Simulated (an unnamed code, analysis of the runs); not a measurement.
# From contact to tunnelling in a linear Bi chain, part 4 of 4

Wanted: the passage from contact to tunnelling in a linear Bi chain.

unnamed code; DFT PBEsol, plane waves, PAW; relaxation of a chain's period (the session's first sound run).

So far, conductance of the junction (G₀): step 4 (transmission between the leads, stretch of the bond -0.2 Å) 2.93; step 9 (stretch of the bond 1.8 Å) 0.294; step 11 (stretch of the bond 2.5 Å) 0.0657; step 12 (stretch of the bond 3.3 Å) 0.0110; step 13 (stretch of the bond 4.2 Å) 0.00151.

## Step 15: The trend (continued)

Table of conductance of the junction by stretch of one bond:

```csv
stretch of one bond (Å),conductance of the junction (G₀)
1.800,0.294
2.500,0.0657
3.300,0.0110
4.200,0.00151
```

Least-squares line through the logarithm of the conductance of the junction (ln values against stretch of one bond). The fit:

```csv
slope,intercept,r.m.s. residual,points
-2.2,2.754,0.01449,4
```

By hand, from the two widest gaps: β = ln(0.0110 / 0.00151) / 0.9 Å = 2.21 per Å. With G ∝ exp(−2κd), κ = 1.103 Å⁻¹, and a flat barrier of ħ²κ²/2m = 3.81 eV·Å² × κ² = 4.63 eV would give it.

## Step 16: The same system on other settings

This step: DFT PBEsol, plane waves, PAW; transmission of a junction in a chain; changed: scf.occupations.width = null, scf.occupations.method = "tetrahedron" (unnamed code).

The atoms of the transmission run (1.2 Å) are kept and the input is varied, to see whether the result depends on it.

input.yaml reads:

```yaml
crystal:
  lattice:
    - [7.5, 0.0, 0.0]
    - [0.0, 7.5, 0.0]
    - [0.0, 0.0, 35.0358220959]
  atoms:
    - { symbol: Bi, position: [0.5, 0.5, 0.0] }
    - { symbol: Bi, position: [0.5, 0.5, 0.080479112] }
    - { symbol: Bi, position: [0.5, 0.5, 0.160958223] }
    - { symbol: Bi, position: [0.5, 0.5, 0.241437335] }
    - { symbol: Bi, position: [0.5, 0.5, 0.321916447] }
    - { symbol: Bi, position: [0.5, 0.5, 0.402395559] }
    - { symbol: Bi, position: [0.5, 0.5, 0.51712533] }
    - { symbol: Bi, position: [0.5, 0.5, 0.597604441] }
    - { symbol: Bi, position: [0.5, 0.5, 0.678083553] }
    - { symbol: Bi, position: [0.5, 0.5, 0.758562665] }
    - { symbol: Bi, position: [0.5, 0.5, 0.839041777] }
    - { symbol: Bi, position: [0.5, 0.5, 0.919520888] }
kpoints:
  mp_grid: { grid: [1, 1, 4] }
scf:
  occupations: { method: tetrahedron }
hamiltonian:
  xc: pbesol
output:
  transmission:
    e_range: [-2, 2]
    de: 0.035
    kmesh: [1, 1]
    reduced_basis: true
    leads: [[11, 0]]
  dos: { projected: true, e_range: [-4, 3] }
  write_potential: true
  write_density: true
  volumetric_format: npy
```

Command:

```
> dft run input.yaml --threads 4 --pin off --max-ram 8192MiB --backend cpu --events-out ev --progress --plain --runs-dir out
```

Numbers of over 12 decimals in the logs are rounded to 6 here.

The log of the run:

```text
[...]
Crystal: 12 atoms, lattice volume = 1970.765 Å³
Basis set: ecut = 420 eV, 38589 PW (Γ)
Bands: 108, of which v1, the nominal top of the filled ones, is band 90 counted from 1 (89 counted from 0)
Symmetry: 16 space group operations
[...]
k-points: 3 of 4
[...]
SCF iter   1: F=—  HF=-146886.986480 eV  |F-HF|=—  |Δ(HF+E_count)|=         —  Δρ=2.06e-3  dr2=1.11e0  ethr=1.77e-3  ⟨swp⟩=7.0  Hψ=1219  notcnv=0  defer=4
[...]
SCF iter  15: F=-146886.940381 eV  HF=-146886.940381 eV  |F-HF|=2.18e-8  |Δ(HF+E_count)|=   1.12e-8  Δρ=6.20e-7  dr2=3.38e-8  ethr=5.56e-11  ⟨swp⟩=1.0  Hψ=659  notcnv=0
SCF 1 converged in 15 iterations: F = -146886.940381 eV  dr2 = 3.38e-8
[...]
transmission: 44 of 264 steps passed
transmission: 88 of 264 steps passed
[...]
transmission: 264 of 264 steps passed
[...]
SCF converged after 15 iterations
Stability not checked: this state was not tested for a lower state beside it, because cold or Methfessel-Paxton smearing, or corrected tetrahedra, fill the levels in a way that the test cannot read (fill_not_monotonic; see scf.lower_state_search)
Free energy (F): -146886.940381 eV
[...]
Internal energy: -146886.940266 eV  (E = F + TS)
E sigma→0 (E₀):  -146886.940381 eV
Entropy (-TS):   -0.000115 eV (-0.010 meV/atom)
Fermi energy:    -1.584872 eV
[...]
--- Band table (eV) ---
  k-point 0: bands = [... 86 lower, -2.0066, -1.9316, -1.9316, -1.6534, -1.6534, -1.1263, -1.1263, -0.8172, ... 14 higher]
  k-point 1: bands = [... 86 lower, -1.9779, -1.9779, -1.7391, -1.5955, -1.5955, -1.1933, -1.1933, -0.7501, ... 14 higher]
  k-point 2: bands = [... 86 lower, -2.0208, -2.0208, -1.5339, -1.5339, -1.4517, -1.2610, -1.2610, -0.8503, ... 14 higher]
--- Transmission ---
  basis      : 497 plane waves across, 44 finite elements along
  points     : 1, standing for a mesh of 1 x 1
[...]
filled         : 43.3 meV under the level at which it is neutral
    channels       : 3.000000e0 a spin
[...]
junction   : crystal 0 to crystal 0, -1.40 to 30.82 Å
    transmission   : 9.160009e-1 a spin
[...]
conductance    : 1.2622e14 S/m² at 300 K (1.2624e14 on every other energy)
[...]
resistance     : 5.5026e-3 Ω µm² beyond half of each lead's own
```

It took 35 s on 4 threads of Arm Neoverse V2, shared host; peak memory 3.2 GiB; 2.1 min of CPU time.

This step gave:

```yaml
transmission_at_the_energy_nearest_the_fermi_level_one_spin: 0.9160
step_of_the_lead_s_hamiltonian: 28.9 meV
conductance_of_the_junction: 0.9163 G₀
```

The transmission, one spin by energy, zero at the Fermi level:

```csv
energy (eV),"transmission, one spin"
-2.000,0.289
-1.790,0.313
-1.615,0.333
-1.405,0.393
-1.195,0.459
-0.985,0.541
-0.810,0.590
-0.600,0.635
-0.390,0.708
-0.215,0.801
-0.005,0.916
0.205,0.966
0.240,0.967
0.415,0.953
0.590,0.935
0.800,0.934
1.010,0.951
1.185,0.958
1.395,0.932
1.605,0.864
1.815,0.767
```

It took 35 s against 43 s for the run it varies, and the conductance is 0.916 G₀ against 0.930 G₀.

Side by side:

```csv
quantity,this run,the run it varies,difference
"transmission at the energy nearest the Fermi level, one spin",0.91600,0.92965,-0.0136
conductance of the junction (G₀),0.91634,0.92970,-0.0134
```

## Step 17: Outcome

| Property | Result |
| --- | --- |
| conductance, bond stretched by -0.2 Å | 2.93 G₀ |
| conductance, bond stretched by 0.3 Å | 2.79 G₀ |
| conductance, bond stretched by 0.7 Å | 1.97 G₀ |
| conductance, bond stretched by 1.2 Å | 0.930 G₀ |
| conductance, bond stretched by 1.8 Å | 0.294 G₀ |
| conductance, bond stretched by 2.5 Å | 0.0657 G₀ |
| conductance, bond stretched by 3.3 Å | 0.0110 G₀ |
| conductance, bond stretched by 4.2 Å | 0.00151 G₀ |
| mean slope of −ln G over the 4 widest gaps | 2.20 per Å, one decade in 1.05 Å |

The conductance falls from 2.93 G₀ to 0.00151 G₀ as the bond goes from -0.2 to 4.2 Å of stretch. If the last points tunnel through a flat barrier, the slope of 2.20 per Å, fitted over the 4 widest gaps, answers to an apparent barrier of 4.6 eV; this is no work function, since the chain's confinement and orbital character enter. The other bonds were kept at the relaxed length, so the jump to contact of a real chain is absent. Transport is coherent and elastic here: the atoms are frozen, so scattering by vibrations plays no part. Spin-orbit coupling is left out, which matters for the bands of heavy atoms. In 2 runs the program finds the step of the lead's Hamiltonian too large, so longer leads may change the transmission. The lead's cell of one atom keeps the chain straight and evenly spaced; a zigzag or dimerised form may lie lower.

[Logs are printed without paths, hosts, clocks, repeated set-up lines and the standing remarks that a program may print on its own settings, such as how far it seeks lower states.]

[Hosts, paths, dates, database ids (printed as entryN), source tags and the programs' standing remarks are cut or masked in the printed files.]
